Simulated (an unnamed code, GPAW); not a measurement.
# Geometry or basis: what sets the conductance of CO in line between two Sn chains, part 2 of 4

Aim: the conductance of CO in line between two Sn chains after relaxation, and whether geometry, basis or functional moves it most.

GPAW 26.7.0 and the unnamed code; unnamed-code plane waves; relaxation of the junction with the lead ends held (the session's first sound run).

So far. Step 2 (Relaxing the atoms): The relaxation lowered the energy of the cell by 5.52 eV.

### Step 3. Plane waves, PBE

A plane-wave run comes first: its basis does not favour the atoms, so it serves as the reference for the orbital bases.

This step: unnamed-code plane waves; Landauer transmission by layers, zero bias (unnamed code).

Input file input.yaml:

```yaml
crystal:
  lattice:
    - [9.0, 0.0, 0.0]
    - [0.0, 9.0, 0.0]
    - [0.0, 0.0, 35.2237]
  atoms:
    - { symbol: Sn, position: [0.5, 0.5, 0.0390362171] }
    - { symbol: Sn, position: [0.5, 0.5, 0.1171086513] }
    - { symbol: Sn, position: [0.5, 0.5, 0.1951810855] }
    - { symbol: Sn, position: [0.5, 0.5, 0.2732535196] }
    - { symbol: Sn, position: [0.6763090268, 0.4896488743, 0.3405345497] }
    - { symbol: Sn, position: [0.3330015384, 0.489509005, 0.3422544606] }
    - { symbol: C, position: [0.507017696, 0.4836055008, 0.3915402472] }
    - { symbol: O, position: [0.5111589582, 0.4819592333, 0.4248661734] }
    - { symbol: Sn, position: [0.4989450475, 0.6663618452, 0.6589287859] }
    - { symbol: Sn, position: [0.4986687329, 0.3356850961, 0.6586695182] }
    - { symbol: Sn, position: [0.5, 0.5, 0.7267464804] }
    - { symbol: Sn, position: [0.5, 0.5, 0.8048189145] }
    - { symbol: Sn, position: [0.5, 0.5, 0.8828913487] }
    - { symbol: Sn, position: [0.5, 0.5, 0.9609637829] }
kpoints:
  mp_grid: { grid: [1, 1, 2] }
hamiltonian:
  xc: pbe
scf:
  occupations: { method: fermi_dirac, width: 0.1 }
output:
  transmission:
    leads: [[0, 1]]
    e_range: [-2, 2]
    de: 0.025
    kmesh: [1, 1]
    reduced_basis: true
  write_potential: true
  write_density: true
  volumetric_format: npy
  elf: true
```

Launch:

```sh
$ dft run input.yaml --threads 4 --pin off --max-ram 8192MiB --backend cpu --events-out ev --progress --plain --runs-dir out
```

Numbers of over 12 decimals in the logs are rounded to 6 here.

Log:

```text
[...]
Crystal: 14 atoms, lattice volume = 2853.120 Å³
Basis set: ecut = 420 eV, 55729 PW (Γ)
Bands: 107, of which v1, the nominal top of the filled ones, is band 89 counted from 1 (88 counted from 0)
Symmetry: 1 space group operations
[...]
k-points: 2
[...]
SCF iter   1: F=—  HF=-73093.539034 eV  |F-HF|=—  |Δ(HF+E_count)|=         —  Δρ=3.03e-3  dr2=5.45e0  ethr=1.77e-3  ⟨swp⟩=8.0  Hψ=976  notcnv=0
[...]
SCF iter   9: F=-73093.326976 eV  HF=-73093.326977 eV  |F-HF|=2.07e-8  |Δ(HF+E_count)|=   2.30e-8  Δρ=1.32e-6  dr2=9.96e-8  ethr=5.62e-11  ⟨swp⟩=8.5  Hψ=869  notcnv=0
SCF 1 converged in 9 iterations: F = -73093.326976 eV  dr2 = 9.96e-8
[...]
transmission: 44 of 264 steps passed
transmission: 88 of 264 steps passed
[...]
transmission: 264 of 264 steps passed
WARN: The output density's exchange-correlation potential varies sharply where the density is thin. Do not read a vacuum level from v_tot or v_xc, or from such a field of the output density. On a cell that repeats whose density bears no net charge and no dipole along the vacuum's axis use v_es (v_loc + v_h of the components); under efield.dipole_correction with no amplitude use v_es + v_field, which holds any externa [...]
SCF converged after 9 iterations
Free energy (F): -73093.326976 eV
[...]
Internal energy: -73092.880646 eV  (E = F + TS)
E sigma→0 (E₀):  -73093.103811 eV
Entropy (-TS):   -0.446330 eV (-31.881 meV/atom)
Fermi energy:    -2.584543 eV
[...]
--- Band table (eV) ---
  k-point 0: bands = [... 85 lower, -3.0315, -2.8915, -2.8387, -2.6667, -2.4689, -2.4450, -1.9204, -1.9047, ... 14 higher]
  k-point 1: bands = [... 85 lower, -3.0314, -2.8915, -2.8388, -2.6664, -2.4689, -2.4450, -1.9205, -1.9048, ... 14 higher]
--- Transmission ---
  basis      : 717 plane waves across, 44 finite elements along
  points     : 1, standing for a mesh of 1 x 1
  filling    : by the input's occupations and mesh, since the crystals that have channels conduct as metals do. If one of these is a semiconductor, that mesh has misplaced its level
  energies   : 161 from -2.000000 to 2.000000 eV about the Fermi level, 0.025000 eV apart; the leads are filled to 0.000000 eV, and channels, transmission and decay are at 0.000000 eV
  crystal 0  : Sn1, at the sites [0, 1], period 2.7500 Å, over 22.00 Å; its Hamiltonian steps by up to 33.0 meV: too much for a lead, lay more layers or, if its atoms are ordered, name the step of that order
    offset         : up to 0.0000 Å between an atom of the period and one for which it stands
    filled         : 0.0 meV over the level at which it is neutral
    channels       : 3.000000e0 a spin
    conductance    : 2.8697e14 S/m² at 300 K; may be off by some 0.0 % by where its bands' edges are placed, 0.0 % from the distance to neutral
  junction   : crystal 0 to crystal 0, 0.70 to 33.17 Å
    transmission   : 8.699820e-7 a spin
    error estimate : 7.409328e-11 a spin from the reduction of the transverse basis, at the most 4.379182e-8 at 1.500000 eV
    conductance    : 8.3564e7 S/m² at 300 K (8.3563e7 on every other energy)
    error estimate : 0.0 % from the energy spacing and 0.0 % from band edges of the leads and from resonances (wavevectors taken as independent; lower de), 0.0 % from the reduction of the transverse basis, 4.8 % from the steps of its leads' Hamiltonians or their offsets (lay more layers), 0.0 % from the distance to neutral
    resistance     : 1.1967e4 Ω µm² beyond half of each lead's own
```

The job ended after 2.8 min (4 threads of Arm Neoverse V1, shared host; peak memory 3.5 GiB; 7.6 min of CPU time).

Numbers from this step:

| Quantity | Value |
| --- | --- |
| lead level | 0 eV from the Fermi level |
| transmission at the Fermi level (one spin) | 8.70e-7 |
| open channels of the lead at the Fermi level (one spin) | 3 |
| step of the potential along the lead | 33 meV |
| offset of the lead | 0 Å |
| filling of the lead less its bulk value, in size | 0 meV |
| conductance | 8.74e-7 G₀ |

One spin. The transmission, zone mean by energy, zero at the Fermi level:

energy (eV), transmission, zone mean and a bar:
```
   -2.000    0.00000 
   -1.900    0.00000 
   -1.800    0.00000 
   -1.700    0.00000 
   -1.600    0.00000 
   -1.500    0.00000 
   -1.400    0.00000 
   -1.300    0.00000 
   -1.200    0.00000 
   -1.100    0.00000 
   -1.000    0.00000 
   -0.900    0.00000 
   -0.800    0.00000 
   -0.700    0.00000 
   -0.600    0.00000 
   -0.500    0.00000 
   -0.400    0.00000 
   -0.300    0.00000 
   -0.200    0.00000 #
   -0.100    0.00000 #
    0.000    0.00000 #
    0.100    0.00000 #
    0.200    0.00000 ##
    0.300    0.00000 ##
    0.400    0.00000 ##
    0.500    0.00000 ##
    0.600    0.00000 ###
    0.700    0.00000 ####
    0.800    0.00000 ####
    0.900    0.00000 #####
    1.000    0.00000 ######
    1.100    0.00001 ########
    1.200    0.00001 ##########
    1.300    0.00001 ############
    1.400    0.00001 ##############
    1.500    0.00001 ###############
    1.600    0.00001 ###################
    1.700    0.00001 ######################
    1.800    0.00002 #########################
    1.900    0.00002 ############################
    2.000    0.00002 ##############################
```

One spin. Table of open channels, zone mean by energy, zero at the Fermi level:

```
energy (eV)  open channels, zone mean
     -2.000                         1
     -1.900                         1
     -1.800                         1
     -1.700                         1
     -1.600                         1
     -1.500                         1
     -1.400                         1
     -1.300                         1
     -1.200                         1
     -1.100                         1
     -1.000                         1
     -0.900                         1
     -0.800                         3
     -0.700                         3
     -0.600                         3
     -0.500                         3
     -0.400                         3
     -0.300                         3
     -0.200                         3
     -0.100                         3
      0.000                         3
      0.100                         3
      0.200                         3
      0.300                         3
      0.400                         3
      0.500                         3
      0.600                         3
      0.700                         3
      0.800                         3
      0.900                         3
      1.000                         3
      1.100                         3
      1.200                         3
      1.300                         3
      1.400                         3
      1.500                         3
      1.600                         3
      1.700                         3
      1.800                         3
      1.900                         3
      2.000                         3
```

Crystal 0, spin -, k parallel (0, 0); distinct values, listed up to 1.5 1/Å. Im kz of the slowest decaying states against energy, zero at the Fermi level:

```
energy (eV)  decay 1 (Å⁻¹)  decay 2 (Å⁻¹)  decay 3 (Å⁻¹)  decay 4 (Å⁻¹)
     -2.000          0.513          0.516           1.19           1.31
     -1.800          0.468          0.472           1.17           1.29
     -1.600          0.419          0.422           1.15           1.27
     -1.400          0.361          0.366           1.12           1.24
     -1.200          0.292          0.298           1.10           1.22
     -1.000          0.199          0.208           1.07           1.20
     -0.800           1.05           1.18           1.26           1.26
     -0.600           1.02           1.15           1.24           1.24
     -0.400          0.994           1.13           1.22           1.22
     -0.200          0.967           1.11           1.20           1.20
      0.000          0.938           1.08           1.18           1.18
      0.200          0.909           1.06           1.16           1.16
      0.400          0.879           1.03           1.14           1.14
      0.600          0.848           1.01           1.12           1.12
      0.800          0.816          0.980           1.09           1.10
      1.000          0.782          0.952           1.07           1.08
      1.200          0.747          0.924           1.04           1.05
      1.400          0.710          0.895           1.02           1.03
      1.600          0.671          0.864          0.989           1.01
      1.800          0.630          0.833          0.961          0.981
      2.000          0.586          0.800          0.933          0.955
```

Crystal 0, spin -, k parallel (0, 0). The Re kz of states that move upwards by energy, zero at the Fermi level:

```
energy (eV)  channel 1 (Å⁻¹)  channel 2 (Å⁻¹)  channel 3 (Å⁻¹)
     -2.000            -1.06                -                -
     -1.900            -1.05                -                -
     -1.800            -1.04                -                -
     -1.700            -1.03                -                -
     -1.600            -1.02                -                -
     -1.500            -1.01                -                -
     -1.400            -1.00                -                -
     -1.300           -0.993                -                -
     -1.200           -0.984                -                -
     -1.100           -0.975                -                -
     -1.000           -0.966                -                -
     -0.900           -0.957                -                -
     -0.800           -0.949           0.0544           0.0797
     -0.700           -0.940            0.162            0.172
     -0.600           -0.931            0.223            0.230
     -0.500           -0.923            0.270            0.276
     -0.400           -0.914            0.311            0.316
     -0.300           -0.906            0.347            0.352
     -0.200           -0.897            0.380            0.384
     -0.100           -0.889            0.410            0.414
      0.000           -0.881            0.438            0.443
      0.100           -0.872            0.465            0.469
      0.200           -0.864            0.491            0.495
      0.300           -0.856            0.515            0.519
      0.400           -0.848            0.539            0.542
      0.500           -0.840            0.561            0.565
      0.600           -0.832            0.583            0.587
      0.700           -0.824            0.605            0.608
      0.800           -0.816            0.625            0.628
      0.900           -0.808            0.645            0.648
      1.000           -0.800            0.665            0.668
      1.100           -0.792            0.685            0.687
      1.200           -0.784            0.703            0.706
      1.300           -0.777            0.722            0.725
      1.400           -0.769            0.740            0.743
      1.500           -0.761            0.759            0.761
      1.600           -0.754            0.777            0.779
      1.700           -0.746            0.794            0.797
      1.800           -0.738            0.812            0.815
      1.900           -0.731            0.829            0.832
      2.000           -0.723            0.847            0.850
```

The electrostatic potential energy of an electron (with the applied field's), less the Fermi level, planar mean oscillates, so the rows of the table below give means over windows of 1 Å about each position, cut where the curve ends. Its first 14 maxima inside the range that stand out by 2 % of the span (Å: eV): 1.3: 3.56, 2.8: 4.09, 4.1: 3.61, 5.4: 4.09, 6.9: 3.49, 8.2: 3.84, 9.5: 3.26, 10.7: 3.17, 12.0: 2.28, 13.2: 3.01, 14.4: 3.53, 16.7: 4.43, 23.2: 2.88, 24.5: 3.73. Its first 14 minima: 0.9: 3.32, 1.9: 3.32, 3.7: 3.35, 4.7: 3.37, 6.3: 3.29, 7.5: 3.18, 9.1: 3.06, 10.3: 2.91, 11.4: 1.79, 12.5: 1.79, 13.8: 2.73, 14.8: 3.36, 22.6: 2.34, 23.8: 2.34.

Table of electrostatic potential energy of an electron (with the applied field's), less the Fermi level, planar mean by z; means over each step:

```
z (Å)  electrostatic potential energy of an electron (with the applied field's), less the Fermi level, planar mean (eV)
    0                                                                                                              3.95
    1                                                                                                              3.46
    2                                                                                                              3.54
    3                                                                                                              3.87
    4                                                                                                              3.48
    5                                                                                                              3.71
    6                                                                                                              3.66
    7                                                                                                              3.35
    8                                                                                                              3.64
    9                                                                                                              3.27
   10                                                                                                              3.07
   11                                                                                                              2.64
   12                                                                                                              2.04
   13                                                                                                              2.51
   14                                                                                                              3.07
   15                                                                                                              3.55
   16                                                                                                              4.35
   17                                                                                                              4.42
   18                                                                                                              4.42
   19                                                                                                              4.40
   20                                                                                                              4.39
   21                                                                                                              4.32
   22                                                                                                              3.60
   23                                                                                                              2.61
   24                                                                                                              2.90
   25                                                                                                              3.60
   26                                                                                                              3.65
   27                                                                                                              4.01
   28                                                                                                              3.46
   29                                                                                                              3.55
   30                                                                                                              3.87
   31                                                                                                              3.51
   32                                                                                                              3.76
   33                                                                                                              3.72
   34                                                                                                              3.48
   35                                                                                                              3.76
```

The valence density, planar mean oscillates, so the rows of the table below give means over windows of 2.79 Å about each position, cut where the curve ends. Its maxima inside the range that stand out by 2 % of the span (Å: e/Å³): 1.3: 0.159, 4.1: 0.161, 6.9: 0.161, 9.7: 0.160, 12.0: 0.321, 15.0: 0.0817, 23.2: 0.324, 25.5: 0.161, 28.3: 0.160, 31.1: 0.161, 33.9: 0.159. Its minima: 2.8: 0.0163, 5.6: 0.0163, 8.2: 0.0154, 10.7: 0.0317, 13.9: 0.0387, 18.1: 2.1e-6, 24.5: 0.0324, 27.0: 0.0162, 29.8: 0.0161, 32.4: 0.0161.

Valence density, planar mean against z; means over each step:

```
z (Å)  valence density, planar mean (e/Å³)
 1.40                               0.0622
 4.19                               0.0623
 6.98                               0.0621
 9.77                               0.0679
12.56                                0.127
15.35                               0.0339
18.14                               2.5e-5
20.93                              0.00657
23.72                                0.126
26.51                               0.0636
29.30                               0.0630
32.09                               0.0634
34.88                               0.0837
```

Electrostatic potential energy in the ca plane at fractional y = 0.482, with atoms of Sn and C and O within 0.2 Å of it. With pseudopotentials it is smooth inside the atoms' cores, unlike the true potential.

Ten even steps from '0' (-22 eV) to '9' (2 eV), each cell a mean:
```
99999999999999999999999999999999999999999999
99999999999999999999999999999999999999999999
99999999999999999999999999999999999999999999
99999999999999999888889999999999999999999999
99999999999999998764468899999999999999999999
99999999999999998511115899999999999999999999
99999999999999987239832789999999999999999999
99998888999988886169961689999999999999999999
78887667888766676239922688899999999999999999
47762002677411146511114644655899999999999999
15631771365148415654456200000399999999999999
14515995154199814777675000000089999999999999
04623993254179714765566100000399999999999999
26741221476213125621125534655899999999999999
68875335788643466317722678899999999999999999
89988778898887886259971689999999999999999999
99999999999999987239951689999999999999999999
99999999999999998512214789999999999999999999
99999999999999998753357899999999999999999999
99999999999999999887788999999999999999999999
99999999999999999998999999999999999999999999
99999999999999999999999999999999999999999999
99999999999999999999999999999999999999999999
99999999999999999999999999999999999999999999
```
Columns run along c (16.0 Å, from fractional 0.14 to 0.59 of the cell; values clipped at the 3rd and 97th percentile), rows up along a (9.0 Å). Atoms in or near the plane, at fractional coordinates: Sn at (0.20, 0.50), Sn at (0.27, 0.50), Sn at (0.34, 0.68), Sn at (0.34, 0.33), C at (0.39, 0.51), O at (0.42, 0.51).

(Part 2 of 4 ends here.)

[Logs are printed without paths, hosts, clocks, repeated set-up lines and the standing remarks that a program may print on its own settings, such as how far it seeks lower states.]

[Hosts, paths, dates, database ids (printed as entryN), source tags and the programs' standing remarks are cut or masked in the printed files.]
